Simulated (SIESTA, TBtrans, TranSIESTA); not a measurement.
# CO in line between two Si chains (relaxed at zero bias, lead layers held): electron transport, part 5 of 5

How does CO in line between two Si chains (relaxed at zero bias, lead layers held) carry current as the voltage rises? The current runs along the third cell vector; the first and last atoms are layers of the leads.

SIESTA 5.4.2, TranSIESTA 5.4.2 and TBtrans 5.4.2; PBEsol, numerical atomic orbitals (DZP), PseudoDojo norm-conserving files converted to PSML; Green functions with half-infinite leads (the session's first sound run).

So far, transmission at the Fermi level: step 5 (transmission at zero bias, case first run) 1.51; step 7 (bias 0.1 V) 1.52; step 9 (bias 0.2 V) 1.54; step 11 (bias 0.4 V) 1.57; step 14 (bias 0.7 V) 1.62.

## Step 17: Self-consistent junction, 0 V: basis = "SZP"

This step: PBEsol, numerical atomic orbitals (SZP), PseudoDojo norm-conserving files converted to PSML; open system by non-equilibrium Green functions (TranSIESTA 5.4.2).

Changed here: basis SZP. A smaller basis is cheaper as a rule and a larger one more complete; the conductance shows what that is worth. The electrode was run again at this level first.

The input, DEV.fdf:

```
SystemLabel DEV
NumberOfAtoms 14
NumberOfSpecies 3
%block ChemicalSpeciesLabel
  1 14 Si
  2 6 C
  3 8 O
%endblock ChemicalSpeciesLabel
LatticeConstant 1.0 Ang
%block LatticeVectors
  9.000000 0.000000 0.000000
  0.000000 9.000000 0.000000
  0.000000 0.000000 28.612900
%endblock LatticeVectors
AtomicCoordinatesFormat Ang
%block AtomicCoordinatesAndAtomicSpecies
  4.500000 4.500000 1.100000 1
  4.500000 4.500000 3.300000 1
  4.500000 4.500000 5.500000 1
  4.500000 4.500000 7.700000 1
  4.500000 4.500000 9.790462 1
  4.500000 4.500000 11.898989 1
  4.500000 4.500000 13.531720 2
  4.500000 4.500000 14.783040 3
  4.500000 4.500000 16.473397 1
  4.500000 4.500000 18.746381 1
  4.500000 4.500000 20.912900 1
  4.500000 4.500000 23.112900 1
  4.500000 4.500000 25.312900 1
  4.500000 4.500000 27.512900 1
%endblock AtomicCoordinatesAndAtomicSpecies
XC.Functional GGA
XC.Authors PBEsol
PAO.BasisSize SZP
PAO.EnergyShift 0.01 Ry
PAO.SplitNorm 0.15
Mesh.Cutoff 300 Ry
ElectronicTemperature 300 K
Spin non-polarized
MaxSCFIterations 200
SCF.MustConverge true
SCF.DM.Tolerance 0.002
SCF.H.Tolerance 0.03 eV
TS.SCF.DM.Tolerance 0.0001
TS.SCF.H.Tolerance 2.205e-04 Ry
SCF.Mixer.Method Pulay
SCF.Mixer.Weight 0.1
SCF.Mixer.History 10
WriteMullikenPop 1
%block kgrid.MonkhorstPack
  1 0 0 0.0
  0 1 0 0.0
  0 0 6 0.0
%endblock kgrid.MonkhorstPack
%block TS.Elecs
  Left
  Right
%endblock TS.Elecs
%block TS.Elec.Left
  HS ELEC.TSHS
  DM-init bulk
  chemical-potential Left
  semi-inf-direction -A3
  electrode-position 1
  bulk true
  Eta 0.0001 eV
  Out-of-core true
  tbt.Out-of-core false
%endblock TS.Elec.Left
%block TS.Elec.Right
  HS ELEC.TSHS
  DM-init bulk
  chemical-potential Right
  semi-inf-direction +A3
  electrode-position end -1
  bulk true
  Eta 0.0001 eV
  Out-of-core true
  tbt.Out-of-core false
%endblock TS.Elec.Right
%block TS.ChemPots
  Left
  Right
%endblock TS.ChemPots
%block TS.ChemPot.Left
  mu V/2
  contour.eq
    begin
      C-Left
      T-Left
    end
%endblock TS.ChemPot.Left
%block TS.Contour.C-Left
  part circle
  from -40.0 eV + V/2 to -10 kT + V/2
  points 25
  method g-legendre
%endblock TS.Contour.C-Left
%block TS.Contour.T-Left
  part tail
  from prev to inf
  points 10
  method g-fermi
%endblock TS.Contour.T-Left
%block TS.ChemPot.Right
  mu -V/2
  contour.eq
    begin
      C-Right
      T-Right
    end
%endblock TS.ChemPot.Right
%block TS.Contour.C-Right
  part circle
  from -40.0 eV - V/2 to -10 kT - V/2
  points 25
  method g-legendre
%endblock TS.Contour.C-Right
%block TS.Contour.T-Right
  part tail
  from prev to inf
  points 10
  method g-fermi
%endblock TS.Contour.T-Right
TS.Elecs.Neglect.Principal true
TS.Contours.Eq.Pole 2.5 eV
%block TS.Contours.nEq
  neq
%endblock TS.Contours.nEq
%block TS.Contour.nEq.neq
  part line
  from -|V|/2 - 5 kT to |V|/2 + 5 kT
  delta 0.02 eV
  method mid-rule
%endblock TS.Contour.nEq.neq
SaveElectrostaticPotential true
DM.UseSaveDM true
SolutionMethod transiesta
TS.Voltage 0 eV
TS.SCF.dQ.Converge false
TS.Contours.nEq.Eta 0.005 eV
```

Started as:

```
> OMP_NUM_THREADS=1 mpirun -n 4 siesta DEV.fdf > main.v0.scf0.out
```

The program printed:

```text
[...]
initatomlists: Number of atoms, orbitals, and projectors:     14   126   237
siesta: k-grid: Number of k-points = 4
ts: Voltage                                         =    0.0000 Volts
Attempting to read DM, EDM from TSDE file... Failed...
Attempting to read DM from file... Failed...
InitMesh: MESH = 96 x 96 x 300 = 2764800
[...]
iscf     Eharris(eV)        E_KS(eV)     FreeEng(eV)     dDmax    Ef(eV) dHmax(eV)
[...]
ts-scf:   11    -2378.005348    -2378.061825    -2378.061825  0.001341 -5.403281  0.023511
[...]
ts-q:    24.680    14.799     1.342    14.799     1.223  0.441E-01
ts-scf:   14    -2378.084403    -2378.084525    -2378.084525  0.000006 -5.403281  0.000152
[...]
SCF Convergence by DM+H criterion
max |DM_out - DM_in|         :     0.0000058632
max |H_out - H_in|      (eV) :     0.0001524663
     Q(TS) - Q(dev)          :     0.0440599089
SCF cycle converged after 14 iterations
Total charge                  [Q]  :     58.04406
Excess charge                [dQ]  :  4.40599E-02
siesta:         Total =   -1954.092203
siesta:         Fermi =      -5.403281
dhscf: Vacuum level (max, mean) =    0.165071   -0.021500 eV
Job completed
```

Elapsed: 17 s, on 4 MPI ranks of Arm Neoverse V2, shared host; peak memory 1 GiB.

Numbers from this step:

| Item | Value |
| --- | --- |
| orbitals | 126 |
| excess charge of the open region | 0.0441 e |

The open region is not held to a fixed charge; it ends 0.044 electron over neutrality, which can shift levels. The largest force on an atom between the electrode layers and over 3 Å from them is 3.5 eV/Å.

## Step 18: Transmission at zero bias: basis = "SZP"

This step: PBEsol, numerical atomic orbitals (SZP), PseudoDojo norm-conserving files converted to PSML; open system by non-equilibrium Green functions (TBtrans 5.4.2).

The input, TBT.fdf:

```
TS.Voltage 0 eV
%block TBT.k
  1 0 0 0.0
  0 1 0 0.0
  0 0 1 0.0
%endblock TBT.k
%block TBT.Contour.line
  from -2.0125 eV to 2.0125 eV
  delta 0.025 eV
  method mid-rule
%endblock TBT.Contour.line
TBT.T.Bulk true
TBT.DOS.Gf true
TBT.T.Eig 3
TBT.Elecs.Eta 0.0001 eV
TBT.DOS.A true
TBT.Current.Orb true
%include DEV.fdf
```

Started as:

```
> OMP_NUM_THREADS=1 mpirun -n 4 tbtrans TBT.fdf > main.v0.tbt0.out
```

The program printed:

```text
[set-up: chosen lines alone; mixer, timer, moment and ruler lines and repeats of a warning are left out throughout]
                           *  WELCOME TO TBtrans  *
reinit: Reading from file TBT.fdf
reinit: System Label: DEV
tbt: Number of transport k-points = 1
tbt: Electronic temperature (reference)             =  300.0000 K
tbt: No applied bias
tbt:           >> Electrodes <<
tbt: >> Left
tbt:   Chemical shift                               =    0.000000 eV
tbt:   Electronic temperature                       =  300.000000 K
[...]
tbt:   Electronic temperature                       =  300.000000 K
tbt:   Electrode self-energy imaginary Eta          =  0.1000E-03 eV
ts:              >> TBtrans contour <<
 Left principal cell is perfect!
 Right principal cell is perfect!
Region (6): [A]-device
  [ 5 -- 10 ]
  [ 1 -- 4 ]
  [ 5 -- 9 ]
  [ 11 -- 14 ]
  [ 6 -- 10 ]
Region (2): [TRI] device region
tbt: [memory] sum of electrode and sparse: 451.453 kB
tbt: Estimated file size of DEV.TBT.nc: 1.818 MB
[...]
Currents (ensure entire Fermi function window):
Left -> Right, V [V] / I [A]:  0.00000     V /  0.00000     A
Left -> Right, V [V] / P [W]:  0.00000     V /  0.00000     W
```

Run time: 0.83 s. Hardware: 4 MPI ranks; peak memory 0.2 GiB.

Numbers from this step:

```
transmission at the Fermi level : 1.458
conductance                     : 1.457 G₀
thermopower                     : 0.2421 μV/K
```

One spin; set to 0 where a lead has no channel. Transmission against energy, zero at the Fermi level:

```csv
energy (eV),transmission
-2.000,0
-1.900,0
-1.800,0
-1.700,0
-1.600,0
-1.500,0
-1.400,0
-1.300,0.0120
-1.200,0.258
-1.100,0.473
-1.000,0.707
-0.900,0.905
-0.800,1.07
-0.700,1.20
-0.600,1.29
-0.500,1.36
-0.400,1.41
-0.300,1.44
-0.200,1.45
-0.100,1.46
-0.075,1.46
0.000,1.46
0.100,1.45
0.200,1.44
0.300,1.42
0.400,1.40
0.500,1.37
0.600,1.34
0.700,1.31
0.800,1.28
0.900,1.25
1.000,1.22
1.100,1.19
1.200,1.16
1.300,1.13
1.400,1.10
1.500,1.08
1.600,1.05
1.700,1.03
1.800,1.00
1.900,0.977
2.000,0.954
```

The conductance is 1.46 G0, 3.2 % under that of the case first run. The largest eigenchannels at the Fermi level pass 0.69, 0.69 and 0.072.

## Step 19: Current against voltage, case basis SZP

This step: PBEsol, numerical atomic orbitals (SZP), PseudoDojo norm-conserving files converted to PSML; open system by non-equilibrium Green functions (SIESTA post-processed).

Table of current through one cell, both spins by bias:

```csv
bias (V),self-consistent (μA),from the zero-bias transmission (μA)
0.0000,0,0
0.1000,11.4,11.3
0.2000,23.1,22.6
```

## Step 20: Summary of results

```json
{
 "conductance, first run": "1.51 G₀",
 "conductance, basis SZP": "1.46 G₀",
 "largest force component left on a free atom in the relaxation shown, at its settings": "0.0370 eV/Å",
 "current at 0.7 V, first run": "87.0 μA",
 "current at 0.2 V, basis SZP": "23.1 μA"
}
```

The junction conducts 1.51 G0 at zero bias and carries 87.0 μA at 0.7 V. In the case first run the junction passes 50 % of what the lead's channels allow. At 0.7 V the self-consistent current is 1.1 times what the zero-bias transmission gives. The leads are evenly spaced chains of single atoms, an idealisation: real ones can dimerise or buckle, and some carry moments. Of the session's 21 records, 5 are not shown: repeated electrode runs and relaxations, cycles of the same form as earlier ones, some side tests of settings, or summaries that rest on unsound runs.

[Logs are printed without paths, hosts, clocks, repeated set-up lines and the standing remarks that a program may print on its own settings, such as how far it seeks lower states.]

[Hosts, paths, dates, database ids (printed as entryN), source tags and the programs' standing remarks are cut or masked in the printed files.]

[The hand estimate by Mott's formula is printed only where it lies within 25 % of the full integral.]
